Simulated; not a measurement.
# Thickness series of a TaC/AlN/ZrN junction, part 3 of 3

How fast does the current through TaC/AlN/ZrN fall with each added layer? The lower electrode is TaC rock salt(111), the upper one ZrN rock salt(111); the barrier is AlN wurtzite(0001) (whole bilayers). In the first transport cell, after relaxation, the nearest pair of electrode and barrier is C–N at 3.13 Å, at a slant, too long for a bond, at the lower face and N–Al at 1.92 Å, along the normal, at the upper one. A gap without bonds adds to the barrier. All share a net of side 3.149 Å, which strains the lower electrode by -0.6 %, the upper one by -3.2 % and the barrier by +0.6 %, against typed lattice constants near PBE's. The first steps treat the bulk electrodes alone.

PBE DFT, plane waves, PAW files (the session's first sound run).

So far, transmission at the Fermi level (a spin, zone mean): step 5 (transmission over a wide range of energy) 0.00600; step 6 (conductance on a fine mesh, atomic planes in the barrier 4, gap between the …) 0.214; step 7 (conductance, 38 atoms) 0.0110; step 8 (conductance on a fine mesh, atomic planes in the barrier 12, gap between the …) 8.6e-4.

## 11. A repeat with changed settings, 38 atoms

This step: PBE DFT, plane waves, PAW files; ballistic transmission by layer matching between semi-infinite leads; changed: kpoints.mp_grid.grid = [18, 18, 1], basis.ecutwfc = "700 eV".

System of this step: TaC/AlN/ZrN. The cell holds 38 atoms: 8 C, 7 Ta, 12 N, 4 Al and 7 Zr. Cell: a = 3.149 Å, b = 3.149 Å, c = 62.861 Å, α = 90.0°, β = 90.0°, γ = 120.0°. Regions: left electrode, 15 atoms (8 C and 7 Ta); barrier, 8 atoms (4 N and 4 Al); right electrode, 15 atoms (8 N and 7 Zr). Vacuum lies along c.

This run repeats an earlier one, its twin (the spectrum run, 8 atomic planes between the electrodes), with two settings changed (kpoints.mp_grid.grid, basis.ecutwfc; files written aside). It is meant to test whether the SCF mesh is converged and whether the cutoff is converged. Where the input is shown as a difference, that is against the step before, not the twin.

input.yaml reads:

```yaml
crystal:
  lattice:
    - [3.149, 0.0, 0.0]
    - [-1.5745, 2.7271139965, 0.0]
    - [0.0, 0.0, 62.860740842]
  atoms:
    - { symbol: C, position: [0.66666667, 0.33333333, 0.1113572622] }
    - { symbol: Ta, position: [0.0, 0.0, 0.1319835043] }
    - { symbol: C, position: [0.33333333, 0.66666667, 0.1526097464] }
    - { symbol: Ta, position: [0.66666667, 0.33333333, 0.1732359886] }
    - { symbol: C, position: [0.0, 0.0, 0.1938622307] }
    - { symbol: Ta, position: [0.33333333, 0.66666667, 0.2144884728] }
    - { symbol: C, position: [0.66666667, 0.33333333, 0.2351147149] }
    - { symbol: Ta, position: [0.0, 0.0, 0.2557409571] }
    - { symbol: C, position: [0.33333333, 0.66666667, 0.2763671992] }
    - { symbol: Ta, position: [0.66666667, 0.33333333, 0.2969934413] }
    - { symbol: C, position: [0.0, 0.0, 0.3176196834] }
    - { symbol: Ta, position: [0.33333333, 0.66666667, 0.3382459256] }
    - { symbol: C, position: [0.66666667, 0.33333333, 0.3588721677] }
    - { symbol: Ta, position: [0.0, 0.0, 0.3794984098] }
    - { symbol: C, position: [0.33333333, 0.66666667, 0.3953582279] }
    - { symbol: "N", position: [0.66666667, 0.33333333, 0.4359349806] }
    - { symbol: Al, position: [0.0, 0.0, 0.4405062498] }
    - { symbol: "N", position: [0.0, 0.0, 0.4723174326] }
    - { symbol: Al, position: [0.66666667, 0.33333333, 0.4801667993] }
    - { symbol: "N", position: [0.66666667, 0.33333333, 0.511091445] }
    - { symbol: Al, position: [0.0, 0.0, 0.5198621297] }
    - { symbol: "N", position: [0.0, 0.0, 0.5506332401] }
    - { symbol: Al, position: [0.66666667, 0.33333333, 0.5594988609] }
    - { symbol: "N", position: [0.66666667, 0.33333333, 0.5900508203] }
    - { symbol: Zr, position: [0.0, 0.0, 0.6072281594] }
    - { symbol: "N", position: [0.33333333, 0.66666667, 0.6288754346] }
    - { symbol: Zr, position: [0.66666667, 0.33333333, 0.6505227099] }
    - { symbol: "N", position: [0.0, 0.0, 0.6721699852] }
    - { symbol: Zr, position: [0.33333333, 0.66666667, 0.6938172604] }
    - { symbol: "N", position: [0.66666667, 0.33333333, 0.7154645357] }
    - { symbol: Zr, position: [0.0, 0.0, 0.7371118109] }
    - { symbol: "N", position: [0.33333333, 0.66666667, 0.7587590862] }
    - { symbol: Zr, position: [0.66666667, 0.33333333, 0.7804063615] }
    - { symbol: "N", position: [0.0, 0.0, 0.8020536367] }
    - { symbol: Zr, position: [0.33333333, 0.66666667, 0.823700912] }
    - { symbol: "N", position: [0.66666667, 0.33333333, 0.8453481873] }
    - { symbol: Zr, position: [0.0, 0.0, 0.8669954625] }
    - { symbol: "N", position: [0.33333333, 0.66666667, 0.8886427378] }
kpoints:
  mp_grid: { grid: [18, 18, 1] }
scf:
  occupations: { method: fermi_dirac, width: 0.1 }
  max_iter: 150
hamiltonian:
  xc: pbe
output:
  transmission:
    kmesh: [12, 12]
    e_range: [-3, 3]
    de: 0.1
    leads: [[6, 8], [30, 32]]
  dos: { projected: true, e_range: [-6, 5], de: 0.05 }
  write_potential: true
  write_density: true
  volumetric_format: npy
basis:
  ecutwfc: "700 eV"
```

Launch:

```bash
$ dft run input.yaml --threads 4 --pin off --max-ram 10240MiB --backend cpu --events-out ev --progress --plain --runs-dir out
```

Run time: 13 min. Hardware: 4 threads of Arm Neoverse V1, shared host; peak memory 9.7 GiB; 51 min of CPU time.

Numbers from this step:

- free energy: -107611.3793 eV
- Fermi energy: 10.83 eV
- transmission at the Fermi level (a spin, zone mean): 0.005881
- channels of the lower lead: 1.208
- channels of the upper lead: 1.375
- potential step in the lower lead: 79.1 meV
- potential step in the upper lead: 16.8 meV

One spin. Table of transmission, zone mean by energy, zero at the Fermi level:

| energy (eV) | transmission, zone mean |
| --- | --- |
| -3.00 | 0.0145 |
| -2.80 | 4.7e-13 |
| -2.60 | 1.7e-13 |
| -2.40 | 2.8e-4 |
| -2.20 | 8.1e-4 |
| -2.00 | 0.00356 |
| -1.80 | 0.0564 |
| -1.60 | 0.0844 |
| -1.30 | 0.0425 |
| -1.10 | 0.0208 |
| -0.90 | 0.0135 |
| -0.70 | 0.00243 |
| -0.50 | 0.00316 |
| -0.30 | 0.00349 |
| -0.10 | 0.0170 |
| 0.00 | 0.00588 |
| 0.10 | 0.00608 |
| 0.30 | 9.4e-4 |
| 0.50 | 4.9e-4 |
| 0.70 | 3.2e-4 |
| 0.90 | 2.3e-4 |
| 1.10 | 1.7e-4 |
| 1.30 | 1.1e-4 |
| 1.60 | 6.1e-5 |
| 1.80 | 4.7e-5 |
| 2.00 | 5.2e-5 |
| 2.20 | 4.8e-5 |
| 2.40 | 7.4e-5 |
| 2.60 | 3.3e-5 |
| 2.80 | 4.3e-5 |
| 3.00 | 3.7e-5 |

One spin. The open channels, zone mean by energy, zero at the Fermi level:

| energy (eV) | lower lead | upper lead |
| --- | --- | --- |
| -3.00 | 0.792 | 0.208 |
| -2.80 | 0.708 | 0.160 |
| -2.70 | 0.667 | 0.118 |
| -2.50 | 0.458 | 0.188 |
| -2.40 | 0.5 | 0.271 |
| -2.20 | 0.375 | 0.312 |
| -2.00 | 0.333 | 0.396 |
| -1.90 | 0.417 | 0.396 |
| -1.70 | 0.542 | 0.438 |
| -1.50 | 0.583 | 0.646 |
| -1.40 | 0.576 | 0.729 |
| -1.20 | 0.854 | 0.729 |
| -1.10 | 0.938 | 0.729 |
| -0.90 | 0.938 | 0.819 |
| -0.70 | 1.05 | 0.944 |
| -0.60 | 1.05 | 0.944 |
| -0.40 | 1.17 | 1.15 |
| -0.20 | 1.21 | 1.15 |
| -0.10 | 1.21 | 1.29 |
| 0.00 | 1.21 | 1.38 |
| 0.10 | 1.38 | 1.29 |
| 0.20 | 1.38 | 1.33 |
| 0.40 | 1.38 | 1.5 |
| 0.60 | 1.38 | 1.54 |
| 0.70 | 1.56 | 1.5 |
| 0.90 | 1.68 | 1.75 |
| 1.10 | 1.85 | 1.71 |
| 1.20 | 1.93 | 1.67 |
| 1.40 | 1.89 | 1.67 |
| 1.50 | 1.51 | 1.75 |
| 1.70 | 1.81 | 1.67 |
| 1.90 | 2.06 | 2.06 |
| 2.00 | 2.10 | 1.97 |
| 2.20 | 2.39 | 2.10 |
| 2.40 | 2.39 | 2.31 |
| 2.50 | 2.35 | 2.24 |
| 2.70 | 2.25 | 2.24 |
| 2.80 | 2.19 | 2.28 |
| 3.00 | 2.15 | 1.85 |

Transmission over k1 and k2. At 0.0000 eV from the Fermi level.

Ten even steps from '_' (0.0000) to '@' (0.0527):
```
______::::______________
______..__..____________
..::..==____==..::..____
__::______________::____
____..____%%%%____..____
______==__%%@@%%__==____
______..____%%%%____..__
______::______________::
..____..::..==____==..::
______________..__..____
________________::::____
______..__________..____
```
Columns: k1 (b1) from -0.5 to 0.417; rows upwards: k2 (b2) from -0.5 to 0.417.

Open channels of the lower lead over k1 and k2. At 0.0000 eV from the Fermi level.

Ten even steps from '0' (0.00) to '9' (3.00):
```
333663333333
333333333303
663333336633
363363633633
333336633333
333366966333
333333663333
333633636336
633663333336
330333333333
333333336633
333633333633
```
Columns: k1 (b1) from -0.5 to 0.417; rows upwards: k2 (b2) from -0.5 to 0.417.

Open channels of the upper lead over k1 and k2. At 0.0000 eV from the Fermi level.

Ten even steps from '0' (0.00) to '9' (3.00):
```
333663333333
333363333303
663366336633
366636366633
333669966333
333339993333
333366996633
333666363666
633663366336
330333336333
333333336633
333633333633
```
Columns: k1 (b1) from -0.5 to 0.417; rows upwards: k2 (b2) from -0.5 to 0.417.

Projected DOS an atom over height of the atomic layer and energy from the Fermi level. Layers: C Ta C Ta C Ta C Ta C Ta C Ta C Ta C AlN N Al N Al N Al N Zr N Zr N Zr N Zr N Zr N Zr N Zr N; projections on atoms miss part of the total, and the computed bands can run out at the top of the range; a column is the mean of 3 neighbouring layers, the last of those left over.

Ten even steps from '_' (0.00 states/eV) to '@' (3.12 states/eV), each cell a mean:
```
..______..________..______
........______....::..::__
..--::--..____..::--::::__
..--::--..____....--..::__
..--..::..____....--..::__
..::..::______....::....__
......::__________......__
__......__________......__
__..__..__________..__..__
....__..__________..____..
::______....__________..@@
....____--..____________==
..______..::..__________--
..________..--..________::
__________::--::______..--
::______....::..__________
________....::..__________
........................__
::::::::--......::..::--__
..++++++........++==++--__
..::::::....::..==--==::__
____________....::::::..__
```
Columns: height of the atomic layer (Å) from 8.3 to 55.9 (not evenly spaced); rows upwards: energy from the Fermi level (eV) from -6 to 5.

The transmission at the Fermi level, both spins, is 0.0118 against 0.0120 in the twin: a change of -2 %, at 3.8 times the CPU time.

## 12. The same cell, other settings, 34 atoms

This step: PBE DFT, plane waves, PAW files; ballistic transmission by layer matching between semi-infinite leads; changed: output.transmission.e_range = [-0.02, 0.02], output.transmission.de = 0.01.

System of this step: TaC/AlN/ZrN. The cell holds 34 atoms: 8 C, 7 Ta, 10 N, 2 Al and 7 Zr. Its edges and angles: a = 3.149 Å, b = 3.149 Å, c = 57.938 Å, α = 90.0°, β = 90.0°, γ = 120.0°. Regions: left electrode, 15 atoms (8 C and 7 Ta); barrier, 4 atoms (2 N and 2 Al); right electrode, 15 atoms (8 N and 7 Zr). Vacuum lies along c.

This run repeats an earlier one, its twin (the conductance run, 4 atomic planes between the electrodes), with two settings changed (output.transmission.e_range, output.transmission.de; files written aside). The setting was drawn as a possible misstep, on purpose. Where the input is shown as a difference, that is against the step before, not the twin.

input.yaml reads:

```yaml
crystal:
  lattice:
    - [3.149, 0.0, 0.0]
    - [-1.5745, 2.7271139965, 0.0]
    - [0.0, 0.0, 57.9377511664]
  atoms:
    - { symbol: C, position: [0.66666667, 0.33333333, 0.1208193252] }
    - { symbol: Ta, position: [0.0, 0.0, 0.1431981859] }
    - { symbol: C, position: [0.33333333, 0.66666667, 0.1655770465] }
    - { symbol: Ta, position: [0.66666667, 0.33333333, 0.1879559072] }
    - { symbol: C, position: [0.0, 0.0, 0.2103347679] }
    - { symbol: Ta, position: [0.33333333, 0.66666667, 0.2327136285] }
    - { symbol: C, position: [0.66666667, 0.33333333, 0.2550924892] }
    - { symbol: Ta, position: [0.0, 0.0, 0.2774713499] }
    - { symbol: C, position: [0.33333333, 0.66666667, 0.2998502105] }
    - { symbol: Ta, position: [0.66666667, 0.33333333, 0.3222290712] }
    - { symbol: C, position: [0.0, 0.0, 0.3446079319] }
    - { symbol: Ta, position: [0.33333333, 0.66666667, 0.3669867925] }
    - { symbol: C, position: [0.66666667, 0.33333333, 0.3893656532] }
    - { symbol: Ta, position: [0.0, 0.0, 0.4117445139] }
    - { symbol: C, position: [0.33333333, 0.66666667, 0.4289519459] }
    - { symbol: "N", position: [0.66666667, 0.33333333, 0.4729765185] }
    - { symbol: Al, position: [0.0, 0.0, 0.47793621] }
    - { symbol: "N", position: [0.0, 0.0, 0.5124503994] }
    - { symbol: Al, position: [0.66666667, 0.33333333, 0.522069335] }
    - { symbol: "N", position: [0.66666667, 0.33333333, 0.5552173044] }
    - { symbol: Zr, position: [0.0, 0.0, 0.5738542075] }
    - { symbol: "N", position: [0.33333333, 0.66666667, 0.5973408589] }
    - { symbol: Zr, position: [0.66666667, 0.33333333, 0.6208275102] }
    - { symbol: "N", position: [0.0, 0.0, 0.6443141615] }
    - { symbol: Zr, position: [0.33333333, 0.66666667, 0.6678008128] }
    - { symbol: "N", position: [0.66666667, 0.33333333, 0.6912874642] }
    - { symbol: Zr, position: [0.0, 0.0, 0.7147741155] }
    - { symbol: "N", position: [0.33333333, 0.66666667, 0.7382607668] }
    - { symbol: Zr, position: [0.66666667, 0.33333333, 0.7617474182] }
    - { symbol: "N", position: [0.0, 0.0, 0.7852340695] }
    - { symbol: Zr, position: [0.33333333, 0.66666667, 0.8087207208] }
    - { symbol: "N", position: [0.66666667, 0.33333333, 0.8322073721] }
    - { symbol: Zr, position: [0.0, 0.0, 0.8556940235] }
    - { symbol: "N", position: [0.33333333, 0.66666667, 0.8791806748] }
kpoints:
  mp_grid: { grid: [12, 12, 1] }
scf:
  occupations: { method: fermi_dirac, width: 0.1 }
  max_iter: 150
hamiltonian:
  xc: pbe
output:
  transmission:
    kmesh: [30, 30]
    e_range: [-0.02, 0.02]
    de: 0.01
    leads: [[6, 8], [26, 28]]
```

Elapsed: 2.3 min, on 4 threads; peak memory 2.6 GiB.

This number moved little. The transmission at the Fermi level, both spins, is 0.434 against 0.427 in the twin: a change of +2 %, at 0.68 times the CPU time.

The two runs compared:

| quantity | this run | sound run | difference |
| --- | --- | --- | --- |
| transmission at the Fermi level (a spin, zone mean) | 0.21679 | 0.21351 | 0.00328 |
| channels of the upper lead | 1.2533 | 1.2667 | -0.0133 |

## 13. Results

- 1/G at 7.32 Å gap: 0.00528 Ω um²
- 1/G at 17.2 Å gap: 1.33 Ω um²
- decay constant β: 0.56 Å⁻¹

What this shows: A fit of ln G against d gives β = 0.56 Å⁻¹, and step by step the slopes are 0.61 and 0.51 Å⁻¹. They differ by more than a fifth, so the fit is an average; how much of this is a real bend and how much error of the runs wasn't traced. At the Fermi level the layers of the barrier in the wide-window run (8 planes) hold from 0.0053 to 0.93 states an eV and atom. The program's largest error estimate on these conductances is 154 %, from the leads' potential steps, in the run that gave 9.3e12 S/m², so that value may be off by a large factor, and what is derived from it shares the doubt. In 3 of these 3 runs a lead's potential steps by more than 25 meV, which the program flags as too much. No spin-orbit coupling, phonons, disorder or image charges enter; the interfaces are ordered, one cell wide and lattice-matched by strain. Semilocal gaps are too small, which can bring a band edge of the barrier nearer to the Fermi level than it is.

[Logs are printed without paths, hosts, clocks, repeated set-up lines and the standing remarks that a program may print on its own settings, such as how far it seeks lower states.]

[Hosts, paths, dates, database ids (printed as entryN), source tags and the programs' standing remarks are cut or masked in the printed files.]
